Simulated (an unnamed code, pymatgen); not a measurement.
# An unknown phase: cell and symmetry from its lines

A single-phase powder gives the lines below with neutrons of λ = 2.41 Å. Its formula is Cr2Ga.

Simulated with pymatgen: kinematic powder neutron diffraction, constant wavelength, bound coherent scattering lengths of natural elements, Lorentz factor 1/(sin² θ cos θ), nuclear scattering alone; no thermal factor. Listed are lines of intensity 2 or more between 5° and 80°.

```csv
2θ (°),I
34.618,18.1
49.766,37.9
64.284,50.5
70.790,100.0
73.033,21.4
```

**Task.** Index the lines, give the cell and say what the absences tell of the space group.

A cell with tetragonal axes accounts for every line: 1/d² = (h² + k²)/a² + l²/c². Least squares over the listed lines gives 1/a² = 0.030482 and 1/c² = 0.042520 Å⁻².

```
2θ (°)  1/d² obs  hkl  1/d² calc
34.618   0.06096  110    0.06096
49.766   0.12193  200    0.12193
64.284   0.19493  211    0.19493
70.790   0.23105  112    0.23105
73.033   0.24386  220    0.24386
```

Cell: a = 5.7276 Å, c = 4.8496 Å; volume 159.1 Å³.

All indices obey h+k+l=2n, so the lattice is body-centred (I). Further conditions: 0kl: l=2n (conditions on zones mark glide planes, those on rows screw axes). Absences alone leave I4cm, I-4c2 and I4/mcm; intensities must choose among them. The listed lines don't settle it: they also obey conditions that the true group lacks (for one, 00l: l=4n), since the lines that break them are weak, overlapped or out of range. Groups such as I4_1 and I4_122, each with conditions of its own, can't be excluded from this list.

In the model, 4 formula units of Cr2Ga fill the cell, 13.3 Å³ a site, density 7.25 g/cm³.

The pattern was computed from this structure, Cr2Ga, I4/mcm (no. 140):

```
site  atom       x       y    z
  4a    Ga       0       0  3/4
  8h    Cr  0.1250  0.3750  1/2
```

A made-up structure: cell and coordinates come from a PBE relaxation of a made-up starting structure.

Measured cost of the runs behind these results (Cr2Ga), all on 4 threads of Arm Neoverse V2, shared host:

| program | run | level | atoms | k-mesh | cutoff | wall time |
| --- | --- | --- | --- | --- | --- | --- |
| pymatgen | neutron powder pattern | – | – | – | – | 1.2 s |
| unnamed code | cell relaxation | PBE, spin-polarised | 6 | 7×7×7 | 420 eV | 75 s |

[Logs are printed without paths, hosts, clocks, repeated set-up lines and the standing remarks that a program may print on its own settings, such as how far it seeks lower states.]

[A formula made up here can match a known compound.]
